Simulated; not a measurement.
# Cl-SiSi-Cl chair bilayer (AA) in a perpendicular field, part 4 of 4

What dipole does a perpendicular field induce in the Cl-SiSi-Cl chair bilayer (AA), and does the gap follow? A positive field points along +c.

Plane-wave DFT, PBE-D3(BJ), built-in PAW (the session's first sound run).

So far. Step 19 (Same geometry, cutoff 420 eV, functional HSE06 (run 2)): The dipole is -0.0800 e·Å. Step 21 (Response at this level): The induced dipole is that of a conductor 11.02 Å thick.

## 22. A changed input

This step: plane-wave DFT, PBE-D3(BJ), built-in PAW.

A run with a changed input: it repeats the earlier run at 0.1 V/Å with scf.occupations.width from 0.05 removed and scf.occupations.method from fermi_dirac to tetrahedron.

Contents of input.yaml:

```yaml
crystal:
  lattice:
    - [3.8946794057, 0.0, 0.0]
    - [-1.9473397029, 3.372891305, 0.0]
    - [0.0, 0.0, 30.6731375821]
  atoms:
    - { symbol: Cl, position: [0.6666666667, 0.3333333333, 0.2934163476] }
    - { symbol: Si, position: [0.6666666667, 0.3333333333, 0.3610547396] }
    - { symbol: Si, position: [0.3333333333, 0.6666666667, 0.3848827255] }
    - { symbol: Cl, position: [0.3333333333, 0.6666666667, 0.4525094835] }
    - { symbol: Cl, position: [0.6666666667, 0.3333333333, 0.5474905165] }
    - { symbol: Si, position: [0.6666666667, 0.3333333333, 0.6151172745] }
    - { symbol: Si, position: [0.3333333333, 0.6666666667, 0.6389452604] }
    - { symbol: Cl, position: [0.3333333333, 0.6666666667, 0.7065836524] }
kpoints:
  mp_grid: { grid: [18, 18, 1] }
  band_path:
    path: [[0, 0, 0], [0.5, 0, 0], [0.33333333, 0.33333333, 0], [0, 0, 0]]
    npoints: 16
hamiltonian:
  xc: pbe
  dispersion: d3bj
scf:
  occupations: { method: tetrahedron }
  convergence: { dr2_threshold: 1.0e-10 }
efield:
  axis: 3
  dipole_correction: true
  ramp_position: 0.9583
  ramp_width: 0.0835
  amplitude: 0.1
output:
  write_potential: true
  write_density: true
  volumetric_format: npy
```

Run with:

```console
dft run input.yaml --threads 4 --pin off --max-ram 6144MiB --backend cpu --events-out ev --progress --plain --runs-dir out
```

Numbers of over 12 decimals in the logs are rounded to 6 here.

What it wrote:

```text
[...]
Crystal: 8 atoms, lattice volume = 402.932 Å³
Basis set: ecut = 420 eV, 7951 PW (Γ)
Bands: 30, of which v1, the nominal top of the filled ones, is band 22 counted from 1 (21 counted from 0)
Symmetry: 6 space group operations
k-points: 37 of 324 (time reversal used)
[...]
SCF iter   1: F=—  HF=-6868.686431 eV  |F-HF|=—  |Δ(HF+E_count)|=         —  Δρ=2.69e-2  dr2=2.57e0  ethr=3.10e-3  p=0.103 e·Å  D=4.63e-2 V/Å  ΔV_dip=-1.42 eV  dr2_dipole=1.61e-3  V_vac-E_F(+/−)=7.35/6.04 eV  ⟨swp⟩=9.2  Hψ=6976  notcnv=0  defer=1
[...]
SCF iter  12: F=-6868.131684 eV  HF=-6868.131684 eV  |F-HF|=2.73e-12  |Δ(HF+E_count)|=  2.00e-10  Δρ=8.02e-8  dr2=3.15e-11  ethr=1.00e-12  p=0.082 e·Å  D=3.67e-2 V/Å  ΔV_dip=-1.12 eV  dr2_dipole=1.15e-13  V_vac-E_F(+/−)=6.45/4.84 eV  ⟨swp⟩=2.0  Hψ=2072  notcnv=0
SCF 1 converged in 12 iterations: F = -6868.131684 eV  dr2 = 3.15e-11
[...]
SCF converged after 12 iterations
[...]
Free energy (F): -6868.131684 eV
[...]
Internal energy: -6868.131684 eV  (E = F + TS)
E sigma→0 (E₀):  -6868.131684 eV
Fermi energy:    -1.220364 eV
Dipole field:    D = 0.036665 V/Å  (p = 0.081643 e·Å, saw-weighted, corrected)
Work function:   not extracted (applied field tilts the vacuum); planar V_es + V_field profile in the machine report
[...]
--- Band table (eV; the first three rows and the last of 37) ---
  k-point 0: bands = [... 18 lower, -1.4400, -1.4400, -1.2204, -1.2204, -0.1756, 0.0735, 1.8619, 2.0826, ... 4 higher]
  k-point 1: bands = [... 18 lower, -1.6876, -1.4904, -1.4681, -1.2705, -0.0201, 0.2426, 1.9324, 2.1196, ... 4 higher]
  k-point 2: bands = [... 18 lower, -2.1824, -1.9637, -1.6202, -1.3997, 0.2415, 0.5198, 1.7919, 2.0377, ... 4 higher]
  k-point 36: bands = [... 18 lower, -3.9525, -3.9092, -3.4740, -3.2082, 2.4802, 2.4900, 2.7809, 2.8033, ... 4 higher]
```

It took 31 s on 4 threads of Intel Xeon Platinum 8259CL at 2.50GHz (Skylake/Cascade Lake), shared host; peak memory 0.95 GiB.

Numbers from this step:

| Property | Result |
| --- | --- |
| gap on the k-mesh | 1.045 eV |
| dipole along the normal | 0.08164 e·Å |
| gap along the path | 1.045 eV |
| smallest direct gap along the path | 1.045 eV |
| gap, the smaller of path and mesh | 1.045 eV |

Electronic bands along the path, in eV, zero at the Fermi level:

```csv
point,band 19,band 20,band 21,band 22,band 23,band 24,band 25,band 26
Γ,-0.22,-0.22,0.00,0.00,1.04,1.29,3.08,3.30
halfway,-2.16,-1.93,-0.81,-0.59,1.78,2.00,2.70,2.95
M,-2.82,-2.68,-1.17,-0.94,1.42,1.64,3.24,3.44
halfway,-2.76,-2.73,-1.81,-1.57,3.00,3.21,3.46,3.68
K,-2.73,-2.69,-2.25,-1.99,3.70,3.71,4.00,4.02
halfway,-2.25,-2.02,-1.30,-1.07,2.38,2.61,3.58,3.80
Γ,-0.22,-0.22,0.00,0.00,1.04,1.29,3.08,3.30
```

```csv
quantity,this run,earlier run,difference
dipole along the normal (e·Å),0.08164,0.08164,-1.0e-6
gap along the path (eV),1.045,1.045,-1.1e-5
smallest direct gap along the path (eV),1.045,1.045,-1.1e-5
```

Nothing in the table moves by 0.01 in its unit (for the dipole 0.5 % and 5e-5 e·Å).

## 23. Varying the input: scf.mixing.algorithm = "msr1" and scf.mixing.beta = 0.5

Another changed input: it repeats the earlier run at 0.1 V/Å with scf.mixing.algorithm to msr1 and scf.mixing.beta to 0.5.

input.yaml, as its differences from that of step 22:

```diff
@@ -23,4 +23,5 @@
 scf:
-  occupations: { method: tetrahedron }
+  occupations: { method: fermi_dirac, width: 0.05 }
   convergence: { dr2_threshold: 1.0e-10 }
+  mixing: { algorithm: msr1, beta: 0.5 }
 efield:
```

What it wrote:

```text
[...]
Crystal: 8 atoms, lattice volume = 402.932 Å³
Basis set: ecut = 420 eV, 7951 PW (Γ)
Bands: 30, of which v1, the nominal top of the filled ones, is band 22 counted from 1 (21 counted from 0)
Symmetry: 6 space group operations
k-points: 37 of 324 (time reversal used)
[...]
SCF iter   1: F=—  HF=-6868.686374 eV  |F-HF|=—  |Δ(HF+E_count)|=         —  Δρ=2.69e-2  dr2=2.57e0  ethr=3.10e-3  p=0.103 e·Å  D=4.63e-2 V/Å  ΔV_dip=-1.42 eV  dr2_dipole=1.60e-3  V_vac-E_F(+/−)=6.63/5.32 eV  ⟨swp⟩=9.7  Hψ=7115  notcnv=0  defer=4
[...]
SCF iter  12: F=-6868.131684 eV  HF=-6868.131684 eV  |F-HF|=1.46e-11  |Δ(HF+E_count)|=  5.64e-11  Δρ=4.56e-8  dr2=1.02e-11  ethr=1.00e-12  p=0.082 e·Å  D=3.67e-2 V/Å  ΔV_dip=-1.12 eV  dr2_dipole=1.91e-13  V_vac-E_F(+/−)=5.90/4.29 eV  ⟨swp⟩=11.5  Hψ=4098  notcnv=0
SCF 1 converged in 12 iterations: F = -6868.131684 eV  dr2 = 1.02e-11
[...]
SCF converged after 12 iterations
Free energy (F): -6868.131684 eV
[...]
Internal energy: -6868.131683 eV  (E = F + TS)
E sigma→0 (E₀):  -6868.131683 eV
Entropy (-TS):   -0.000001 eV (-0.000 meV/atom)
Fermi energy:    -0.665244 eV
Dipole field:    D = 0.036665 V/Å  (p = 0.081644 e·Å, saw-weighted, corrected)
Work function:   not extracted (applied field tilts the vacuum); planar V_es + V_field profile in the machine report
[...]
--- Band table (eV; the first three rows and the last of 37) ---
  k-point 0: bands = [... 18 lower, -1.4400, -1.4400, -1.2204, -1.2204, -0.1756, 0.0735, 1.8619, 2.0826, ... 4 higher]
  k-point 1: bands = [... 18 lower, -1.6876, -1.4904, -1.4681, -1.2705, -0.0201, 0.2426, 1.9324, 2.1196, ... 4 higher]
  k-point 2: bands = [... 18 lower, -2.1824, -1.9637, -1.6202, -1.3997, 0.2415, 0.5198, 1.7919, 2.0377, ... 4 higher]
  k-point 36: bands = [... 18 lower, -3.9525, -3.9093, -3.4740, -3.2082, 2.4802, 2.4900, 2.7809, 2.8033, ... 4 higher]
```

Elapsed: 34 s, on 4 threads; peak memory 0.96 GiB.

Electronic bands along the path, in eV, zero at the Fermi level of the run, which the smearing sets inside the gap:

```csv
point,band 19,band 20,band 21,band 22,band 23,band 24,band 25,band 26
Γ,-0.77,-0.77,-0.56,-0.56,0.49,0.74,2.53,2.75
halfway,-2.71,-2.48,-1.37,-1.14,1.22,1.45,2.14,2.39
M,-3.37,-3.23,-1.73,-1.49,0.86,1.08,2.68,2.88
halfway,-3.32,-3.29,-2.37,-2.13,2.44,2.66,2.91,3.12
K,-3.29,-3.24,-2.81,-2.54,3.15,3.16,3.45,3.47
halfway,-2.81,-2.58,-1.86,-1.62,1.82,2.06,3.03,3.24
Γ,-0.77,-0.77,-0.56,-0.56,0.49,0.74,2.53,2.75
```

```csv
quantity,this run,earlier run,difference
dipole along the normal (e·Å),0.08164,0.08164,0
gap along the path (eV),1.045,1.045,0
smallest direct gap along the path (eV),1.045,1.045,0
```

Nothing in the table moves by 0.01 in its unit (for the dipole 0.5 % and 5e-5 e·Å).

## 24. What came out

| Property | Result |
| --- | --- |
| gap without field | 1.21 eV |
| ionisation energy, upper face | 5.79 eV |
| electron affinity, upper face | 4.58 eV |
| equivalent conductor thickness, atoms held | 11.2 Å |
| equivalent conductor thickness, LDA | 11.3 Å |
| equivalent conductor thickness, PBE | 11.2 Å |
| equivalent conductor thickness, r2SCAN | 11.1 Å |
| equivalent conductor thickness, HSE06 | 11.0 Å |

In words: The induced dipole equals that of a perfect conductor 11.25 Å thick, while the outer atoms lie 12.67 Å apart; an out-of-plane ε follows only once a thickness t is chosen, by 1 − 1/ε = 11.25 Å / t. The gap goes from 1.21 eV to 0.22 eV at 0.5 V/Å. Across the functionals the thickness runs from 11.02 to 11.34 Å; those runs use a coarser k-mesh, so they are to be compared with each other. With the field reversed the gap is 0.62 eV at -0.3 V/Å. Semilocal functionals give gaps that are too small, and excitons are not included.

[Logs are printed without paths, hosts, clocks, repeated set-up lines and the standing remarks that a program may print on its own settings, such as how far it seeks lower states.]

[Hosts, paths, dates, database ids (printed as entryN), source tags and the programs' standing remarks are cut or masked in the printed files.]

[Maps of the electrostatic potential energy from the program leave out the sawtooth potential of an applied field or a dipole correction, so their vacuum need not be flat; planar profiles and work functions include it.]
